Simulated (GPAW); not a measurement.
**Sc K-edge XANES of Sc3TlB (Pm-3m)**

What does one-electron theory with a core hole give for the Sc K edge of Sc3TlB (Pm-3m)?

Program: GPAW 26.7.0. Level of theory: X-ray absorption from dipole matrix elements to empty bands, plane-wave PAW LDA, without spin-orbit coupling. Results are calculated unless marked as measured.

## Step 1: Starting point

Symmetry: Pm-3m, No. 221, cubic system. Conventional cell: a = 4.520 Å, b = 4.520 Å, c = 4.520 Å, α = 90.00°, β = 90.00°, γ = 90.00°. Nearest to Tl lie 12 Sc at 3.20 Å. Sc has 2 B at 2.26 Å and 8 Sc at 3.20 Å and 4 Tl at 3.20 Å nearest. Nearest to B lie 6 Sc at 2.26 Å. Farther neighbours are not listed.

Coordinates:

```xyz
5
Lattice="4.5200 0.0000 0.0000 0.0000 4.5200 0.0000 0.0000 0.0000 4.5200" Properties=species:S:1:pos:R:3 pbc="T T T"
Tl    0.0000    0.0000    0.0000
Sc    2.2600    2.2600    0.0000
Sc    2.2600    0.0000    2.2600
Sc    0.0000    2.2600    2.2600
B     2.2600    2.2600    2.2600
```

## Step 2: The field without a hole

The ground state comes first: it tells whether the system has a gap, which decides how the excited electron is treated.

Contents of scf.py:

```python
import numpy as np
from ase import Atoms
from ase.parallel import parprint, paropen
from gpaw import GPAW, PW, FermiDirac, Mixer, MixerDif, setup_paths
from gpaw.test import gen
setup_paths.insert(0, '.')
gen('Sc', name='nch1s', xcname='LDA', corehole=(1, 0, 0), write_xml=True)
from gpaw.mpi import world
world.barrier()

atoms = Atoms('TlSc3B',
    cell=[[4.52, 0, 0],
     [0, 4.52, 0],
     [0, 0, 4.52]],
    scaled_positions=[[0, 0, 0],
     [0.5, 0.5, 0],
     [0.5, 0, 0.5],
     [0, 0.5, 0.5],
     [0.5, 0.5, 0.5]],
    pbc=True)
atoms.calc = calc = GPAW(legacy_gpaw=True, mode=PW(430, force_complex_dtype=True), xc='LDA', setups={1: 'nch1s'},
    kpts={'size': (6, 6, 6), 'gamma': True}, occupations=FermiDirac(0.05),
    charge=0, mixer=Mixer(0.1, 5, 50), maxiter=150,
    convergence={'density': 0.0001, 'eigenstates': 1e-6}, txt='scf.txt')
energy = atoms.get_potential_energy() + calc.get_reference_energy()
ef = calc.get_fermi_level()
out = dict(energy=energy, fermi=ef, forces=atoms.get_forces().tolist())
parprint(f'all-electron energy {energy:.4f} eV, Fermi level {ef:.4f} eV')
ev = np.array([[calc.get_eigenvalues(k, s) for k in range(len(calc.get_ibz_k_points()))] for s in range(calc.get_number_of_spins())])
out['homo'], out['lumo'], out['counts'] = ev[ev < ef].max(), ev[ev > ef].min(), sorted(set((ev < ef).sum((0, 2)).tolist()))
out['filled'] = (ev[:, 0] < ef).sum(1).tolist()
import json
with paropen('out.json', 'w') as f:
    json.dump(out, f)
```

Command:

```console
$ OMP_NUM_THREADS=1 mpirun -n 4 gpaw python scf.py
```

Numbers of over 12 decimals in the logs are rounded to 6 here.

Log:

```text
Input parameters:
  convergence: {density: 0.0001,
                eigenstates: 1e-06}
  kpts: {gamma: True,
         size: (6, 6, 6)}
  maxiter: 150
  mixer: {backend: pulay,
          beta: 0.1,
          method: separate,
          nmaxold: 5,
          weight: 50}
  mode: {ecut: 430.0,
         force_complex_dtype: True,
         name: pw}
  occupations: {fixmagmom: False,
                name: fermi-dirac,
                width: 0.05}
  setups: {1: nch1s}

Initialize ...

[... PAW data sets ...]

Reference energy: -612635.336439  # eV

Spin-paired calculation

[... convergence settings ...]
Symmetries present (total): 16
  [... symmetry matrices ...]

216 k-points: 6 x 6 x 6 Monkhorst-Pack grid + [1/12,1/12,1/12]
40 k-points in the irreducible part of the Brillouin zone
       k-points in crystal coordinates                weights
   0:     0.00000000    0.00000000    0.00000000          1/216
   1:     0.00000000    0.00000000    0.16666667          2/216
   2:     0.00000000    0.00000000    0.33333333          2/216
   3:     0.00000000    0.00000000    0.50000000          1/216
   4:     0.16666667    0.00000000    0.00000000          4/216
   5:     0.16666667    0.00000000    0.16666667          8/216
   6:     0.16666667    0.00000000    0.33333333          8/216
   7:     0.16666667    0.00000000    0.50000000          4/216
   8:     0.16666667    0.16666667    0.00000000          4/216
   9:     0.16666667    0.16666667    0.16666667          8/216
          ...
  39:     0.50000000    0.50000000    0.50000000          1/216

Wave functions: Plane wave expansion
  Cutoff energy: 430.000 eV
  Number of coefficients (min, max): 1844, 1890
  Pulay-stress correction: 0.000000 eV/Ang^3 (de/decut=0.000000)
  Using FFTW library
  Wavefunction extrapolation:
    Improved wavefunction reuse through dual PAW basis

Occupation numbers: Fermi-Dirac:
  width: 0.0500  # eV

Eigensolver
   Davidson(niter=2)

Densities:
  Coarse grid: 24*24*24 grid
  Fine grid: 48*48*48 grid
  Total Charge: 0.000000

Density mixing:
  Method: separate
  Backend: pulay
  Linear mixing parameter: 0.1
  old densities: 5
  Width of damping distribution: 1.1
  Damping of long wavelength oscillations: 50

[... Hamiltonian set-up ...]
Number of atoms: 5
Number of atomic orbitals: 52
Number of bands in calculation: 34
Number of valence electrons: 49
Bands to converge: occupied

... initialized

Initializing position-dependent things.

Density initialized from atomic densities
Creating initial wave functions:
  34 bands from LCAO basis set

Positions:
   0 Tl     0.000000    0.000000    0.000000    ( 0.0000,  0.0000,  0.0000)
   1 Sc     2.260000    2.260000    0.000000    ( 0.0000,  0.0000,  0.0000)
   2 Sc     2.260000    0.000000    2.260000    ( 0.0000,  0.0000,  0.0000)
   3 Sc     0.000000    2.260000    2.260000    ( 0.0000,  0.0000,  0.0000)
   4 B      2.260000    2.260000    2.260000    ( 0.0000,  0.0000,  0.0000)

Unit cell:
           periodic     x           y           z      points  spacing
  1. axis:    yes    4.520000    0.000000    0.000000    24     0.1883
  2. axis:    yes    0.000000    4.520000    0.000000    24     0.1883
  3. axis:    yes    0.000000    0.000000    4.520000    24     0.1883

  Lengths:   4.520000   4.520000   4.520000
  Angles:   90.000000  90.000000  90.000000

Effective grid spacing dv^(1/3) = 0.1883

iter:   1   -33.219125
iter:   2   -30.425771   -0.15  -1.11
iter:   3   -28.562947   +0.48  -1.19
iter:   4   -28.173955   -0.35  -1.54
iter:   5   -28.250124   -0.72  -1.61
iter:   6   -28.276475   -0.68  -1.60
iter:   7   -28.524841   -0.93  -1.68
iter:   8   -28.344324   -1.53  -1.79
[...]
iter:  12   -28.365367c  -1.81  -2.09
[...]
iter:  17   -28.312987   -1.87  -1.86
iter:  18   -28.247109   -1.29  -2.06
iter:  19   -28.261105   -1.72  -2.60
iter:  20   -28.266798c  -2.06  -2.95
iter:  21   -28.268582c  -2.46  -3.52
iter:  22   -28.268238c  -3.07  -3.39
iter:  23   -28.268403c  -3.61  -3.48
iter:  24   -28.268439c  -3.91  -3.55
iter:  25   -28.268760c  -3.63  -3.84
iter:  26   -28.268508c  -4.40  -3.54
iter:  27   -28.268502c  -4.85  -4.14c
iter:  28   -28.268529c  -5.04  -4.15c
iter:  29   -28.268531c  -5.39  -4.19c
iter:  30   -28.268521c  -5.82  -4.12c
iter:  31   -28.268520c  -5.75  -4.21c
iter:  32   -28.268516c  -6.06c -4.52c

Converged after 32 iterations.

Dipole moment: (-0.000000, -0.000000, -0.000000) |e|*Ang

Energy contributions relative to reference atoms: (reference = -612635.336439)

Kinetic:        +14.929996
Potential:       -9.512223
External:        +0.000000
XC:             -34.435104
Entropy (-ST):   -0.038293
Local:           +0.767961
SIC:             +0.000000
--------------------------
Free energy:    -28.287662
Extrapolated:   -28.268516

Showing only first 2 kpts
 Kpt  Band  Eigenvalues  Occupancy
  0    22      7.14166    0.02499
  0    23      7.14166    0.02499
  0    24      7.31436    0.00080
  0    25      7.31436    0.00080

  1    22      7.17734    0.01232
  1    23      7.17734    0.01232
  1    24      7.33318    0.00055
  1    25      7.36191    0.00031

Fermi level: 6.92318

No gap
No difference between direct/indirect transitions

Forces in eV/Ang:
  0 Tl   -0.00000    0.00000    0.00000
  1 Sc    0.00000    0.00000    0.00000
  2 Sc    0.00000    0.00000    0.00000
  3 Sc    0.00000    0.00000    0.00000
  4 B    -0.00000    0.00000    0.00000
Scalar-relativistic atomic LDA calculation for Sc (Scandium, Z=21)
Core hole in 1s state (1s occupation: 2.0)
600 radial gridpoints.
|------------------------------------------------|
|------------------------------------------------|
[... the atom generator's iteration count ...]

Energy contributions:
-------------------------
Kinetic:     +767.457608
XC:           -37.092069
Potential:  -1492.606323
-------------------------
Total:       -762.240784

state      eigenvalue         ekin         rmax
-----------------------------------------------
1s^2.0 :  -161.115533   213.479235        0.048
2s^2.0 :   -17.378234    36.310250        0.284
2p^6.0 :   -14.259882    35.282801        0.232
3s^2.0 :    -2.010394     7.346128        0.926
3p^6.0 :    -1.233599     6.170333        0.967
3d^1.0 :    -0.125875     2.904225        1.096
4s^2.0 :    -0.157729     0.781674        3.069
4p^0.0 :    -0.055869     0.428549        4.035
-----------------------------------------------
(units: Bohr and Hartree)

Generating PAW setup
Kinetic energy of the core from tauc = 714.815722
Cutoffs:
rc(s)=2.320
rc(p)=2.420
rc(d)=2.260
rc(vbar)=2.260
rc(comp)=2.320
rc(nct)=2.420

Kinetic energy of the core states: 711.275779
Charge: 0.0
Core electrons: 10.0
Valence electrons: 11.0
Pseudo-core charge: 0.000003
Shape function alpha=1.858
Pseudo-electron charge 5.370589
state    eigenvalue         norm
--------------------------------
3s(2) :    -2.010394     0.485647
4s(2) :    -0.157729     0.974367
3p(6) :    -1.233599     0.308068
4p(0) :    -0.055869     0.980668
3d(1) :    -0.125875     0.602148
*d    :     0.874125
--------------------------------

Diagonalizing with gridspacing h=0.050

state   all-electron     PAW
-------------------------------
3s:      -2.010394    -2.010857
3p:      -1.233599    -1.234662
3d:      -0.125875    -0.126424
*f:                    0.063053
-------------------------------
all-electron energy -612663.6050 eV, Fermi level 6.9232 eV
```

Elapsed: 25 s, on 4 MPI ranks of Intel Xeon Platinum 8488C (Sapphire Rapids), shared host; peak memory 0.22 GiB; 99 s of CPU time.

The mesh shows no gap, so the system is treated as a metal and the core electron is put at the Fermi level (neutral cell).

## Step 3: Spectrum without a core hole, Sc atom 2

Without a hole the spectrum is the empty density of states of the right symmetry on the absorber, weighted by matrix elements. It needs only the small cell and serves as the baseline. The data set with a hole of occupation 0 only carries the core orbital.

The absorber has 2 B at 2.26 Å (linear, site symmetry 4/mmm).

Contents of xas.py:

```python
import numpy as np
from ase import Atoms
from ase.parallel import parprint, paropen
from gpaw import GPAW, PW, FermiDirac, Mixer, MixerDif, setup_paths
from gpaw.test import gen
setup_paths.insert(0, '.')
gen('Sc', name='nch1s', xcname='LDA', corehole=(1, 0, 0), write_xml=True)
from gpaw.mpi import world
world.barrier()

atoms = Atoms('TlSc3B',
    cell=[[4.52, 0, 0],
     [0, 4.52, 0],
     [0, 0, 4.52]],
    scaled_positions=[[0, 0, 0],
     [0.5, 0.5, 0],
     [0.5, 0, 0.5],
     [0, 0.5, 0.5],
     [0.5, 0.5, 0.5]],
    pbc=True)
atoms.calc = calc = GPAW(legacy_gpaw=True, mode=PW(430, force_complex_dtype=True), xc='LDA', setups={1: 'nch1s'},
    kpts={'size': (8, 8, 8), 'gamma': True}, occupations=FermiDirac(0.1),
    charge=0, mixer=Mixer(0.1, 5, 50), maxiter=150,
    convergence={'density': 0.0001, 'eigenstates': 1e-6}, txt='scf.txt')
energy = atoms.get_potential_energy() + calc.get_reference_energy()
ef = calc.get_fermi_level()
out = dict(energy=energy, fermi=ef, forces=atoms.get_forces().tolist())
parprint(f'all-electron energy {energy:.4f} eV, Fermi level {ef:.4f} eV')
ev = np.array([[calc.get_eigenvalues(k, s) for k in range(len(calc.get_ibz_k_points()))] for s in range(calc.get_number_of_spins())])
out['homo'], out['lumo'], out['counts'] = ev[ev < ef].max(), ev[ev > ef].min(), sorted(set((ev < ef).sum((0, 2)).tolist()))
out['filled'] = (ev[:, 0] < ef).sum(1).tolist()

from ase.units import Ha
from gpaw.xas import dipole_matrix_elements
nb = int(calc.get_number_of_electrons() / 2) + 73
top, nb = nb, nb + 8 + nb // 12
nscf = calc.fixed_density(kpts={'size': (5, 5, 5), 'gamma': True}, nbands=nb,
    convergence={'bands': top, 'eigenstates': 5e-3}, maxiter=60, txt='nscf.txt')
cell = atoms.cell.array
ops = [cell.T @ U.T @ np.linalg.inv(cell.T) for U in nscf.wfs.kd.symmetry.op_scc]
E = np.arange(-25, 34, 0.1)
fwhm = np.interp(E, [4, 25], [0.9, 3.5])
Y, X, zero, highest = 0, 0, 1e9, 1e9
for spin in range(nscf.get_number_of_spins()):
    wfs = nscf.wfs
    mine = wfs.bd.get_slice()  # this rank's bands
    A = dipole_matrix_elements(wfs.setups[1])
    eps = np.zeros((wfs.kd.nibzkpts, nb))
    d = np.zeros((3, A.shape[1], wfs.kd.nibzkpts, nb), complex)
    for kpt in wfs.kpt_u:
        if kpt.s == spin and 1 in kpt.P_ani:
            eps[kpt.k, mine] = kpt.eps_n * Ha
            d[:, :, kpt.k, mine] = (kpt.weight * wfs.nspins / 2) ** 0.5 * np.inner(A, kpt.P_ani[1])
    world.sum(eps)
    world.sum(d)
    T = np.einsum('amkn,bmkn->abkn', d, d.conj()).real
    T = sum(np.einsum('ai,ijkn,bj->abkn', R, T, R) for R in ops) / len(ops)
    empty = eps > ef
    zero, highest = min(zero, eps[empty].min()), min(highest, eps[:, top - 1].min())
    lines = [(eps, T, empty)] if spin == 0 else lines + [(eps, T, empty)]
for eps, T, empty in lines:
    f = np.einsum('aakn->akn', T).reshape(3, -1)
    x = eps.ravel() - zero
    w = np.interp(x, E, fwhm) / 2.35482
    g = np.exp(-0.5 * ((E[:, None] - x) / w) ** 2) / (w * (2 * np.pi) ** 0.5)
    Y = Y + (f * empty.ravel()) @ g.T
    X = X + (f * ~empty.ravel()) @ g.T
out.update(E=E.round(2).tolist(), xas=Y.tolist(), xes=X.tolist(), zero=zero, valid=highest - zero, nk=len(eps), nb=nb)
for i in range(0, len(E), 10):
    parprint(f'{E[i]:7.2f}', *(f'{v:10.3e}' for v in Y[:, i]))
import json
with paropen('out.json', 'w') as f:
    json.dump(out, f)
```

Command:

```console
$ OMP_NUM_THREADS=1 mpirun -n 4 gpaw python xas.py
```

Log:

```text
Input parameters:
  convergence: {density: 0.0001,
                eigenstates: 1e-06}
  kpts: {gamma: True,
         size: (8, 8, 8)}
  maxiter: 150
  mixer: {backend: pulay,
          beta: 0.1,
          method: separate,
          nmaxold: 5,
          weight: 50}
  mode: {ecut: 430.0,
         force_complex_dtype: True,
         name: pw}
  occupations: {fixmagmom: False,
                name: fermi-dirac,
[...]
*d    :     0.874125
--------------------------------

Diagonalizing with gridspacing h=0.050

state   all-electron     PAW
-------------------------------
3s:      -2.010394    -2.010857
3p:      -1.233599    -1.234662
3d:      -0.125875    -0.126424
*f:                    0.063053
-------------------------------
all-electron energy -612663.6132 eV, Fermi level 6.9668 eV
[...]
32.00  1.395e-06  1.395e-06  1.208e-06
  33.00  1.309e-06  1.309e-06  1.109e-06
[key lines of the parts left out:]
Converged after 32 iterations.
Dipole moment: (-0.000000, -0.000000, -0.000000) |e|*Ang
Free energy:    -28.346922
Fermi level: 6.96677
```

The job ended after 58 s (4 MPI ranks; peak memory 0.3 GiB).

The Sc K spectrum, Sc atom 2, no core hole (energy from the lowest empty level; intensity scaled to a mean of 1 over the first 20 eV):

```tsv
E (eV)	intensity
-2.00	0.00
-1.25	0.00
-0.50	0.03
0.25	0.17
1.00	0.27
1.75	0.42
2.50	0.58
3.25	0.39
4.00	0.43
4.75	0.49
5.50	0.52
6.25	0.58
7.00	0.44
7.75	0.66
8.50	1.32
9.25	1.75
10.00	1.48
10.75	1.23
11.50	1.32
12.25	1.41
13.00	1.31
13.75	1.20
14.50	1.31
15.25	1.57
16.00	1.63
16.75	1.46
17.50	1.30
18.25	1.23
19.00	1.20
19.75	1.17
20.50	1.17
21.25	1.20
22.00	1.24
22.75	1.28
23.50	1.31
24.25	1.35
25.00	1.41
25.75	1.49
26.50	1.63
27.25	1.80
28.00	1.97
28.75	2.10
29.50	2.19
30.25	2.25
31.00	2.25
31.75	2.18
```

Main maxima below 30 eV (height): 2.3 eV (0.60), 6.0 eV (0.60), 9.3 eV (1.75), 12.2 eV (1.41) and 15.8 eV (1.64). A K edge sees empty p states. The weak features of the first eV are p character mixed into the empty d bands; the main 4p edge lies above them.

The same matrix elements for filled bands give the Sc K emission of Sc atom 2 (ground-state approximation; energy from the lowest empty level, largest value 1):

```tsv
E (eV)	emission
-24.00	0.00
-23.25	0.00
-22.50	0.00
-21.75	0.00
-21.00	0.00
-20.25	0.00
-19.50	0.00
-18.75	0.00
-18.00	0.00
-17.25	0.00
-16.50	0.00
-15.75	0.00
-15.00	0.00
-14.25	0.00
-13.50	0.00
-12.75	0.00
-12.00	0.00
-11.25	0.01
-10.50	0.04
-9.75	0.00
-9.00	0.00
-8.25	0.00
-7.50	0.03
-6.75	0.12
-6.00	0.25
-5.25	0.30
-4.50	0.10
-3.75	0.01
-3.00	0.13
-2.25	0.30
-1.50	0.44
-0.75	0.89
0.00	0.60
0.75	0.03
1.50	0.00
2.25	0.00
3.00	0.00
```

Emission maxima: -5.6 eV (0.33) and -0.4 eV (1.00).

## Step 4: Supercell without a hole, the energy reference

The photon energy needs a difference of total energies, so the cell and mesh of the coming hole run are first run without a hole.

scf.py, as its differences from that of step 2:

```diff
@@ -10,14 +10,19 @@
 
-atoms = Atoms('TlSc3B',
-    cell=[[4.52, 0, 0],
-     [0, 4.52, 0],
-     [0, 0, 4.52]],
+atoms = Atoms('Tl2Sc6B2',
+    cell=[[4.52, 0, 4.52],
+     [0, 4.52, 4.52],
+     [0, -4.52, 4.52]],
     scaled_positions=[[0, 0, 0],
+     [0, 0.5, 0.5],
+     [0.5, 0, 0.5],
      [0.5, 0.5, 0],
-     [0.5, 0, 0.5],
-     [0, 0.5, 0.5],
-     [0.5, 0.5, 0.5]],
+     [0.5, 0, 0],
+     [0.5, 0.5, 0.5],
+     [0, 0.5, 0],
+     [0, 0, 0.5],
+     [0.5, 0.25, 0.75],
+     [0.5, 0.75, 0.25]],
     pbc=True)
-atoms.calc = calc = GPAW(legacy_gpaw=True, mode=PW(430, force_complex_dtype=True), xc='LDA', setups={1: 'nch1s'},
-    kpts={'size': (6, 6, 6), 'gamma': True}, occupations=FermiDirac(0.05),
+atoms.calc = calc = GPAW(legacy_gpaw=True, mode=PW(430, force_complex_dtype=True), xc='LDA', setups={2: 'nch1s'},
+    kpts={'size': (5, 5, 5), 'gamma': True}, occupations=FermiDirac(0.1),
     charge=0, mixer=Mixer(0.1, 5, 50), maxiter=150,
```

Command:

```console
$ OMP_NUM_THREADS=1 mpirun -n 4 gpaw python scf.py
```

Log:

```text
Input parameters:
  convergence: {density: 0.0001,
                eigenstates: 1e-06}
  kpts: {gamma: True,
         size: (5, 5, 5)}
  maxiter: 150
  mixer: {backend: pulay,
          beta: 0.1,
          method: separate,
          nmaxold: 5,
          weight: 50}
  mode: {ecut: 430.0,
         force_complex_dtype: True,
         name: pw}
  occupations: {fixmagmom: False,
                name: fermi-dirac,
[...]
4s(2) :    -0.157729     0.974367
3p(6) :    -1.233599     0.308068
4p(0) :    -0.055869     0.980668
3d(1) :    -0.125875     0.602148
*d    :     0.874125
--------------------------------

Diagonalizing with gridspacing h=0.050

state   all-electron     PAW
-------------------------------
3s:      -2.010394    -2.010857
3p:      -1.233599    -1.234662
3d:      -0.125875    -0.126424
*f:                    0.063053
-------------------------------
all-electron energy -1225327.2270 eV, Fermi level 6.9655 eV
[key lines of the parts left out:]
Converged after 29 iterations.
Dipole moment: (-0.000000, -0.000000, -0.000000) |e|*Ang
Free energy:    -56.695043
Fermi level: 6.96549
```

Elapsed: 56 s, on 4 MPI ranks; peak memory 0.31 GiB.

Reference energy: -1225327.227 eV with the cores included.

[end of part 1 of 2]

[Banner, clock and machine lines of the logs are left out without a mark of their own.]

[Logs are printed without paths, hosts, clocks, repeated set-up lines and the standing remarks that a program may print on its own settings, such as how far it seeks lower states.]

[Hosts, paths, dates, database ids (printed as entryN), source tags and the programs' standing remarks are cut or masked in the printed files.]

[Lists of maxima count a maximum above −3 eV only where it reaches 4 % of the highest in the window and stands out from its surroundings by 2 % of it (1.5 % where it reaches 55 %); shoulders and weaker maxima are passed over, and of the rest the first, up to two pre-edge ones and the few strongest are named.]
